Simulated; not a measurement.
# Puckered GeSe monolayer in a perpendicular field

Aim: how the puckered GeSe monolayer screens a field along its normal, and what the field does to its bands. A positive field points along +c.

Method: plane-wave DFT, PBE-D3(BJ), built-in PAW (set soft_1); PAW set soft_1.

## Step 1: The structure

The cell holds 4 atoms: 2 Ge and 2 Se. Its edges and angles: a = 4.260 Å, b = 3.980 Å, c = 36.196 Å, α = 90.0°, β = 90.0°, γ = 90.0°. Vacuum lies along c.

Structure file:

```cif
data_structure
_symmetry_space_group_name_H-M 'P 1'
_symmetry_Int_Tables_number 1
_cell_length_a 4.2600
_cell_length_b 3.9800
_cell_length_c 36.1960
_cell_angle_alpha 90.000
_cell_angle_beta 90.000
_cell_angle_gamma 90.000
_cell_volume 613.70
loop_
_atom_site_label
_atom_site_type_symbol
_atom_site_fract_x
_atom_site_fract_y
_atom_site_fract_z
_atom_site_occupancy
Ge1 Ge 0.06000 0.00000 0.46414 1
Se2 Se 0.44000 0.50000 0.46690 1
Se3 Se 0.94000 0.00000 0.53310 1
Ge4 Ge 0.56000 0.50000 0.53586 1
```

## Step 2: Relaxing the slab

The starting cell is a guess, so the in-plane lattice and the atoms are relaxed first, with the slab cut off from its images along the normal.

input.yaml

```yaml
crystal:
  lattice:
    - [4.26, 0.0, 0.0]
    - [0.0, 3.98, 0.0]
    - [0.0, 0.0, 36.1959999996]
  atoms:
    - { symbol: Ge, position: [0.06, 0.0, 0.4641396839] }
    - { symbol: Se, position: [0.44, 0.5, 0.4669024202] }
    - { symbol: Se, position: [0.94, 0.0, 0.5330975798] }
    - { symbol: Ge, position: [0.56, 0.5, 0.5358603161] }
  periodic: [true, true, false]
kpoints:
  mp_grid: { grid: [8, 8, 1] }
hamiltonian:
  xc: pbe
  dispersion: d3bj
  pseudopotentials: { kind: paw, paw: { folder: soft_1 } }
scf:
  occupations: { method: fermi_dirac, width: 0.05 }
  convergence: { dr2_threshold: 1.0e-09 }
relax:
  f_tol: 0.004
  max_steps: 90
  cell: {}
output:
  write_potential: true
  write_density: true
  volumetric_format: npy
```

Started as:

```console
$ dft run input.yaml --threads 2 --pin off --max-ram 3072MiB --backend cpu --events-out ev --progress --plain --runs-dir out
```

Numbers of over 12 decimals in the logs are rounded to 6 here.

The log of the run:

```text
Warning: relax.cell: scf.convergence.dr2_threshold = 1e-9 eV is looser than the 2.52112678915e-10 eV advised for a relaxation that steers and ends on the stress (1e-10 eV for each atom of the cell: 4, times the square of relax.cell.stress_2d_tol = 0.05 N/m over 12.6 Å (the atoms' height at the walk's start and 5 Å past either face), 3.970e-2 GPa, over a crystal's default 0.05). What an SCF threshold leaves in a stress goes as its square root, and in the free energy as the threshold itself, and one threshold admits the most on a small cell: [figures from the program's tests cut] Set scf.convergence.dr2_threshold to 2.52112678915e-10 eV or tighter. [rest of the remark cut]
Engine: dft, x86_64-unknown-linux-gnu
Pseudopotentials: kind: paw
Pseudopotential: Ge, paw, valence charge 14, recommended cutoff 420 eV (normal), soft_1/Ge.paw
Pseudopotential: Se, paw, valence charge 16, recommended cutoff 420 eV (normal), soft_1/Se.paw
Functional definition: PBE
  parameter kappa = 0.804
  parameter beta = 0.066725
  exchange = pbe_x(kappa = kappa, mu = beta*pi^2/3)
  correlation = pbe_c(beta = beta)
Crystal: 4 atoms, lattice volume = 613.696 Å³
Basis set: ecut = 420 eV, 12031 PW (Γ), exchange–correlation on 60×54×486 points (8 copies of the dense FFT grid, shifted against one another)
Bands: 36, of which v1, the nominal top of the filled ones, is band 30 counted from 1 (29 counted from 0)
Symmetry: 4 space group operations
Space group: Pmn21 (ITA 31), of the structure as read, at distance tolerance 8.5e-5 Å
k-points: 25 of 64 (time reversal used)
Non-local potential: Ge, projectors of the file, l = 0: 2, l = 1: 2, l = 2: 3, l = 3: 1
Non-local potential: Se, projectors of the file, l = 0: 2, l = 1: 2, l = 2: 3, l = 3: 1
PAW form: soft (Blöchl's): semilocal exchange-correlation on the pseudo side does not see the compensation charge
PAW one-centre angular grid: Ge, 590 points (default); XC on 64 Gauss nodes
PAW one-centre angular grid: Se, 590 points (default); XC on 64 Gauss nodes
Initial density: superposition of atomic densities (neutral atoms: chi_scale 0, normalization atom)
Initial wavefunctions: pseudopotential atomic-orbital guess
Functional: x = pbe(κ = 0.804, μ = 0.219515), c = pbe(β = 0.066725)
iter 1 solved again at ethr=1.65e-3 eV; its pass at ethr=3.10e-3 eV (dr2=9.91e-1 eV) is discarded
SCF iter   1: F=—  HF=-19530.065181 eV  |F-HF|=—  |Δ(HF+E_count)|=         —  Δρ=1.06e-2  dr2=9.99e-1  ethr=1.65e-3  ⟨swp⟩=1.5  Hψ=5696  notcnv=0
preconditioner: auto → Resta (q_TF=auto, 1.852 Å⁻¹)  ε∞=1.5  [insulator: Δε(μ)=1.592 eV  Ē_g=9.236 eV  σ=0.050 eV  W_gap=1.00  n_scr=68 (ndim 8)  ℏωp=6.7 eV  f_vac=0.806  D(μ)=0.00/eV (n_scr^D=0)  ε∞_Penn≈1.5  vacuum switching on, ρ_ref=6.2e-3 e/Å³]
SCF iter   2: F=—  HF=-19529.837220 eV  |F-HF|=—  |Δ(HF+E_count)|=   2.28e-1  Δρ=5.01e-3  dr2=1.22e-1  ethr=1.65e-3  ⟨swp⟩=4.0  Hψ=1696  notcnv=0  defer=2
SCF iter   3: F=—  HF=-19529.821295 eV  |F-HF|=—  |Δ(HF+E_count)|=   1.59e-2  Δρ=2.31e-3  dr2=2.89e-2  ethr=2.04e-4  ⟨swp⟩=3.9  Hψ=2259  notcnv=0  defer=25
SCF iter   4: F=—  HF=-19529.820765 eV  |F-HF|=—  |Δ(HF+E_count)|=   5.30e-4  Δρ=4.02e-4  dr2=9.62e-4  ethr=4.82e-5  ⟨swp⟩=2.7  Hψ=1212  notcnv=0  defer=25
SCF iter   5: F=—  HF=-19529.820786 eV  |F-HF|=—  |Δ(HF+E_count)|=   2.08e-5  Δρ=1.08e-4  dr2=1.19e-4  ethr=1.60e-6  ⟨swp⟩=3.2  Hψ=1683  notcnv=0  defer=25
SCF iter   6: F=—  HF=-19529.820777 eV  |F-HF|=—  |Δ(HF+E_count)|=   8.68e-6  Δρ=3.51e-5  dr2=8.93e-6  ethr=1.98e-7  ⟨swp⟩=3.3  Hψ=1386  notcnv=0  defer=25
SCF iter   7: F=—  HF=-19529.820808 eV  |F-HF|=—  |Δ(HF+E_count)|=   3.07e-5  Δρ=9.37e-6  dr2=3.59e-7  ethr=1.49e-8  ⟨swp⟩=2.8  Hψ=1477  notcnv=0  defer=25
SCF iter   8: F=—  HF=-19529.820880 eV  |F-HF|=—  |Δ(HF+E_count)|=   7.23e-5  Δρ=3.49e-6  dr2=7.79e-8  ethr=5.99e-10  ⟨swp⟩=3.4  Hψ=1852  notcnv=0  defer=25
SCF iter   9: F=—  HF=-19529.820880 eV  |F-HF|=—  |Δ(HF+E_count)|=   6.51e-8  Δρ=7.30e-7  dr2=2.35e-9  ethr=1.30e-10  ⟨swp⟩=3.0  Hψ=1609  notcnv=0  defer=25
SCF iter  10: F=-19529.820880 eV  HF=-19529.820880 eV  |F-HF|=4.47e-10  |Δ(HF+E_count)|=   4.40e-9  Δρ=1.42e-7  dr2=1.02e-10  ethr=1.67e-12  ⟨swp⟩=10.5  Hψ=5726  notcnv=0
SCF 1 converged in 10 iterations: F = -19529.820880 eV  dr2 = 1.02e-10
  greatest PAW one-centre occupation: 1.000 electrons in one spin orbital (limit 2), on the Se atom at site 2 (counted from 0), in its partial waves of l = 2
relax step   1: F+E_penalty+E_count = -19529.82088013 eV  Δ(F+E_penalty+E_count) = +0.000e0 eV  max|allowed force component| = 4.976e-1 eV/Å  Δτ_max = 0.0000 Å  P = +0.877 N/m  Ω = 613.696 Å³  fix = [c, alpha, beta]  reactions: c +0.000 N/m  (10 SCF iters, accepted)
Crystal: 4 atoms, lattice volume = 606.470 Å³
Basis set: ecut = 420 eV, 11899 PW (Γ), exchange–correlation on 60×54×486 points (8 copies of the dense FFT grid, shifted against one another)
Initial density: handed on by an earlier stage of this run
Initial wavefunctions: those handed on with the density
iter 1 solved again at ethr=4.00e-5 eV; its pass at ethr=3.10e-3 eV (dr2=2.40e-2 eV) is discarded
SCF iter   1: F=—  HF=-19529.894615 eV  |F-HF|=—  |Δ(HF+E_count)|=         —  Δρ=1.86e-3  dr2=2.40e-2  ethr=4.00e-5  ⟨swp⟩=2.2  Hψ=5214  notcnv=0
preconditioner: auto → Resta (q_TF=auto, 1.855 Å⁻¹)  ε∞=1.6  [insulator: Δε(μ)=1.220 eV  Ē_g=8.924 eV  σ=0.050 eV  W_gap=1.00  n_scr=68 (ndim 8)  ℏωp=6.7 eV  f_vac=0.814  D(μ)=0.00/eV (n_scr^D=0)  ε∞_Penn≈1.6  vacuum switching on, ρ_ref=5.8e-3 e/Å³]
SCF iter   2: F=—  HF=-19529.889619 eV  |F-HF|=—  |Δ(HF+E_count)|=   5.00e-3  Δρ=8.35e-4  dr2=3.03e-3  ethr=4.00e-5  ⟨swp⟩=2.2  Hψ=1251  notcnv=0
SCF iter   3: F=—  HF=-19529.889410 eV  |F-HF|=—  |Δ(HF+E_count)|=   2.09e-4  Δρ=3.36e-4  dr2=6.56e-4  ethr=5.05e-6  ⟨swp⟩=4.0  Hψ=1963  notcnv=0
SCF iter   4: F=—  HF=-19529.889408 eV  |F-HF|=—  |Δ(HF+E_count)|=   2.66e-6  Δρ=7.47e-5  dr2=2.39e-5  ethr=1.09e-6  ⟨swp⟩=3.0  Hψ=1842  notcnv=0
SCF iter   5: F=—  HF=-19529.889425 eV  |F-HF|=—  |Δ(HF+E_count)|=   1.75e-5  Δρ=2.02e-5  dr2=1.22e-6  ethr=3.99e-8  ⟨swp⟩=3.1  Hψ=2049  notcnv=0
SCF iter   6: F=—  HF=-19529.889498 eV  |F-HF|=—  |Δ(HF+E_count)|=   7.34e-5  Δρ=3.09e-6  dr2=4.41e-8  ethr=2.04e-9  ⟨swp⟩=2.0  Hψ=1429  notcnv=0
SCF iter   7: F=—  HF=-19529.889498 eV  |F-HF|=—  |Δ(HF+E_count)|=   4.52e-9  Δρ=1.09e-6  dr2=7.79e-9  ethr=7.35e-11  ⟨swp⟩=3.0  Hψ=1702  notcnv=0
SCF iter   8: F=—  HF=-19529.889498 eV  |F-HF|=—  |Δ(HF+E_count)|=   1.20e-8  Δρ=4.02e-7  dr2=1.18e-9  ethr=1.30e-11  ⟨swp⟩=3.2  Hψ=1637  notcnv=0
[...]
SCF iter   2: F=—  HF=-19529.897296 eV  |F-HF|=—  |Δ(HF+E_count)|=   7.07e-4  Δρ=1.04e-3  dr2=2.93e-3  ethr=2.18e-5  ⟨swp⟩=2.1  Hψ=1151  notcnv=0
SCF iter   3: F=—  HF=-19529.897675 eV  |F-HF|=—  |Δ(HF+E_count)|=   3.79e-4  Δρ=2.68e-4  dr2=8.30e-4  ethr=4.88e-6  ⟨swp⟩=3.0  Hψ=1898  notcnv=0
SCF iter   4: F=—  HF=-19529.897451 eV  |F-HF|=—  |Δ(HF+E_count)|=   2.24e-4  Δρ=5.44e-5  dr2=9.78e-6  ethr=1.38e-6  ⟨swp⟩=3.4  Hψ=1824  notcnv=0
SCF iter   5: F=—  HF=-19529.897423 eV  |F-HF|=—  |Δ(HF+E_count)|=   2.86e-5  Δρ=1.29e-5  dr2=2.44e-6  ethr=1.63e-8  ⟨swp⟩=3.0  Hψ=1797  notcnv=0
SCF iter   6: F=—  HF=-19529.897497 eV  |F-HF|=—  |Δ(HF+E_count)|=   7.40e-5  Δρ=4.46e-6  dr2=1.23e-7  ethr=4.06e-9  ⟨swp⟩=3.4  Hψ=1833  notcnv=0
SCF iter   7: F=—  HF=-19529.897497 eV  |F-HF|=—  |Δ(HF+E_count)|=   1.69e-8  Δρ=1.45e-6  dr2=2.90e-8  ethr=2.06e-10  ⟨swp⟩=2.9  Hψ=1805  notcnv=0
SCF iter   8: F=-19529.897497 eV  HF=-19529.897497 eV  |F-HF|=3.43e-9  |Δ(HF+E_count)|=  4.98e-10  Δρ=3.52e-7  dr2=5.18e-10  ethr=1.67e-12  ⟨swp⟩=9.8  Hψ=7203  notcnv=0
SCF 3 converged in 8 iterations: F = -19529.897497 eV  dr2 = 5.18e-10
  Residual-converged pass: ⟨swp⟩=1.0  Hψ=1001  notcnv=0  max |occ|·‖R‖ = 7.0e-9 eV (tolerance 1.0e-8 eV)  dr2=5.18e-10  dr2_onsite=2.23e-10  max |Δocc| = 1.1e-18
relax step   3: F+E_penalty+E_count = -19529.89749652 eV  Δ(F+E_penalty+E_count) = -7.998e-3 eV  max|allowed force component| = 8.315e-2 eV/Å  Δτ_max = 0.0864 Å  P = -0.012 N/m  Ω = 608.564 Å³  energy of the carried Pulay correction = +1.023e-4 eV  fix = [c, alpha, beta]  reactions: c +0.000 N/m  (8 SCF iters, accepted)
[...]
relax step   4: F+E_penalty+E_count = -19529.90038341 eV  Δ(F+E_penalty+E_count) = -2.887e-3 eV  max|allowed force component| = 1.628e-2 eV/Å  Δτ_max = 0.0340 Å  P = +0.072 N/m  Ω = 608.716 Å³  energy of the carried Pulay correction = +9.925e-5 eV  fix = [c, alpha, beta]  reactions: c +0.000 N/m  (7 SCF iters, accepted)
[...]
relax step   5: F+E_penalty+E_count = -19529.90064194 eV  Δ(F+E_penalty+E_count) = -2.585e-4 eV  max|allowed force component| = 9.620e-3 eV/Å  Δτ_max = 0.0082 Å  P = +0.174 N/m  Ω = 606.546 Å³  energy of the carried Pulay correction = +1.428e-4 eV  fix = [c, alpha, beta]  reactions: c +0.000 N/m  (7 SCF iters, accepted)
[...]
relax step   6: F+E_penalty+E_count = -19529.90113643 eV  Δ(F+E_penalty+E_count) = -4.945e-4 eV  max|allowed force component| = 3.555e-3 eV/Å  Δτ_max = 0.0037 Å  P = +0.055 N/m  Ω = 607.900 Å³  energy of the carried Pulay correction = +1.156e-4 eV  fix = [c, alpha, beta]  reactions: c +0.000 N/m  (6 SCF iters, accepted)
[...]
relax step   7: F+E_penalty+E_count = -19529.90126369 eV  Δ(F+E_penalty+E_count) = -1.273e-4 eV  max|allowed force component| = 3.589e-4 eV/Å  Δτ_max = 0.0024 Å  P = +0.002 N/m  Ω = 608.399 Å³  energy of the carried Pulay correction = +1.056e-4 eV  fix = [c, alpha, beta]  reactions: c +0.000 N/m  (6 SCF iters, accepted)
Initial wavefunctions: pseudopotential atomic-orbital guess (no wavefunctions were taken with the density)
iter 1 solved again at ethr=2.07e-7 eV; its pass at ethr=3.10e-3 eV (dr2=1.24e-4 eV) is discarded
SCF iter   1: F=—  HF=-19529.901120 eV  |F-HF|=—  |Δ(HF+E_count)|=         —  Δρ=2.59e-6  dr2=1.84e-8  ethr=2.07e-7  ⟨swp⟩=5.9  Hψ=7327  notcnv=0
eigensolver tolerance schedule: the retry pair's looser diagonalisation over-reported the residual by 6767.39 of it (diagonalisation noise at 0.83 of the residual, at the tolerance the schedule requests for it); recorded, not acted on — ethr = c·dr2/N_el stays at c = 1.0e-1
preconditioner: auto → Resta (q_TF=auto, 1.854 Å⁻¹)  ε∞=1.6  [insulator: Δε(μ)=1.186 eV  Ē_g=8.899 eV  σ=0.050 eV  W_gap=1.00  n_scr=68 (ndim 8)  ℏωp=6.7 eV  f_vac=0.815  D(μ)=0.00/eV (n_scr^D=0)  ε∞_Penn≈1.6  vacuum switching on, ρ_ref=5.7e-3 e/Å³]
SCF iter   2: F=—  HF=-19529.901169 eV  |F-HF|=—  |Δ(HF+E_count)|=   4.90e-5  Δρ=1.41e-6  dr2=7.82e-9  ethr=3.06e-11  ⟨swp⟩=5.0  Hψ=2756  notcnv=0
SCF iter   3: F=—  HF=-19529.901169 eV  |F-HF|=—  |Δ(HF+E_count)|=   1.55e-9  Δρ=6.75e-7  dr2=1.11e-9  ethr=1.30e-11  ⟨swp⟩=3.8  Hψ=1570  notcnv=0
SCF iter   4: F=-19529.901169 eV  HF=-19529.901169 eV  |F-HF|=1.46e-11  |Δ(HF+E_count)|=  7.75e-10  Δρ=1.22e-7  dr2=5.65e-11  ethr=1.67e-12  ⟨swp⟩=14.7  Hψ=6151  notcnv=0
SCF 8 converged in 4 iterations: F = -19529.901169 eV  dr2 = 5.65e-11
relax step   8: F+E_penalty+E_count = -19529.90116880 eV  Δ(F+E_penalty+E_count) = +9.489e-5 eV  max|allowed force component| = 3.968e-4 eV/Å  Δτ_max = 0.0000 Å  P = +0.001 N/m  Ω = 608.399 Å³  fix = [c, alpha, beta]  reactions: c +0.000 N/m  stress off target by 1.03e-2 N/m on what of the cell is left free  SCF on the basis re-selected at this cell (its energy is not comparable with the rows above)  (4 SCF iters)
basis re-selected at this cell: Δ(F+E_penalty+E_count) = +9.489e-5 eV, ΔP = -0.001 N/m vs the last step (what re-selecting the basis moved, of the pressure what is left beyond the Pulay correction that the steps carried, after the strain that the cell walked since its last selection, with what the two solves' SCF thresholds leave and, on support functions, any second-order correction that the steps lacked; it is no m [...]
SCF converged after 4 iterations
Free energy (F): -19529.901169 eV
Harris-Foulkes:  -19529.901169 eV  (|F-HF|=1.46e-11)
Internal energy: -19529.901168 eV  (E = F + TS)
E sigma→0 (E₀):  -19529.901168 eV
Entropy (-TS):   -0.000001 eV (-0.000 meV/atom)
Fermi energy:    -3.922174 eV
--- Per-component energies (eV) ---
  E_band       = -1825.339996
  E_kinetic    = 401.928098
  E_local      = -155085.044800  (includes V_loc(G=0)·N_el)
  E_nonlocal   = -283.966987
  E_hartree    = 77193.477690
  E_xc         = -313.552360
  E_vxc        = -310.091125  (∫ρ·V_xc dr)
  E_paw        = -8273.206359  (= ΣΔE_a)
  E_vpaw       = -935.119195  (= ΣTr[D̂ρ^β])
  E_aug_tail   = -0.000746  (compensation charges beyond the density's cutoff)
  E_ewald      = 66831.405819
  E_disp       = -0.941525  (pairwise vdW)
  E_smearing   = -0.000001  (= −TS)
  E_closure    = -0.000000  (closes the sum)
  Σ components = -19529.901169   (vs F -19529.901169, Δ=0.00e0)
--- Forces (eV/Å), atoms counted from 1 ---
  atom   1  Ge     0.00023074     0.00000000    -0.00014649
  atom   2  Se    -0.00023028     0.00000000    -0.00039684
  atom   3  Se    -0.00023028     0.00000000     0.00039684
  atom   4  Ge     0.00023074     0.00000000     0.00014649
  max |Σ_I F_I| component: 9.28e-7 eV/Å
--- 2D stress c σ (N/m, compression-positive) ---
       -0.009306       0.000000      -0.000000
        0.000000       0.010335       0.000000
       -0.000000       0.000000       0.000000
  P = ½ c Tr σ = 0.0005 N/m
--- Band table (eV; the first three rows and the last of 25) ---
  k-point 0: bands = [... 26 lower, -7.7693, -6.3966, -6.3676, -5.2666, -2.9401, -1.6996, -1.0140, -0.4376, ... 2 higher]
  k-point 1: bands = [... 26 lower, -7.6424, -6.5131, -5.9808, -5.3135, -2.9176, -1.3441, -1.2701, -0.9482, ... 2 higher]
  k-point 2: bands = [... 26 lower, -7.3121, -6.4230, -5.5086, -5.4480, -2.7693, -2.4566, -1.9046, -1.1744, ... 2 higher]
  k-point 24: bands = [... 26 lower, -8.2507, -8.2507, -6.3674, -6.3674, -1.3300, -1.3300, 0.5755, 0.5755, ... 2 higher]
  the weakly bound empty levels are not read free of the cell's end (no_gap_told)
--- Relaxed structure (7 steps of the walk, 7 accepted, 1 SCFs on fresh bases) ---
  F+E_penalty+E_count = -19529.90116880 eV   max|allowed force component| = 3.968e-4 eV/Å   (the final SCF, on the basis selected at the relaxed cell)
  cell:  # Å, volume = 608.3987 Å³
    - [4.246317, 0, 0]
    - [0, 3.958359, 0]
    - [0, 0, 36.1959999996]
  atoms:
    - { symbol: Ge, position: [0.041599, 1.1811521777511736e-18, 0.466479] }
    - { symbol: Se, position: [0.458401, 0.5, 0.464191] }
    - { symbol: Se, position: [0.958401, 1.3686425978082974e-18, 0.535809] }
    - { symbol: Ge, position: [0.541599, 0.5, 0.533521] }
```

The job ended after 2.9 min (2 threads of Intel Xeon Platinum 8259CL at 2.50GHz (Skylake/Cascade Lake), shared host; peak memory 0.99 GiB; 5.6 min of CPU time).

Step by step:

```
step  energy less that of the first step (eV)  largest force component (eV/Å)  volume (Å³)
   1                                   0.0000                          0.4976       613.70
   2                                  -0.0686                          0.1650       606.47
   3                                  -0.0766                          0.0832       608.56
   4                                  -0.0795                          0.0163       608.72
   5                                  -0.0798                          0.0096       606.55
   6                                  -0.0803                          0.0036       607.90
   7                                  -0.0804                          0.0004       608.40
  8*                                  -0.0803                          0.0004       608.40
```

Relaxation steps marked * repeat the geometry before them on a plane-wave basis chosen anew for their cell, so energy and pressure can jump there.

The run keeps the 4 symmetry operations that it works with, so distortions that break them were not tested.

```
cell as run  before  after  change
      a (Å)   4.260  4.246  -0.3 %
      b (Å)   3.980  3.958  -0.5 %
```

The atoms that moved most (Å, along periodic axes as changes of fractional coordinates times the final cell, across vacuum about the mean position):

```
atom      dx     dy      dz  length
 Se3   0.078  0.000   0.098   0.125
 Se2   0.078  0.000  -0.098   0.125
 Ge4  -0.078  0.000  -0.085   0.115
 Ge1  -0.078  0.000   0.085   0.115
```

The relaxed structure:

```xyz
4
Lattice="4.2463 0.0000 0.0000 0.0000 3.9584 0.0000 0.0000 0.0000 36.1960" Properties=species:S:1:pos:R:3
Ge    0.1766    0.0000   16.8847
Se    1.9465    1.9792   16.8019
Se    4.0697    0.0000   19.3941
Ge    2.2998    1.9792   19.3113
```

The lattice constant a goes from 4.260 to 4.246 Å.

[end of part 1 of 2]

[Logs are printed without paths, hosts, clocks, repeated set-up lines and the standing remarks that a program may print on its own settings, such as how far it seeks lower states.]

[Hosts, paths, dates, database ids (printed as entryN), source tags and the programs' standing remarks are cut or masked in the printed files.]

[Maps of the electrostatic potential energy from the program leave out the sawtooth potential of an applied field or a dipole correction, so their vacuum need not be flat; planar profiles and work functions include it.]
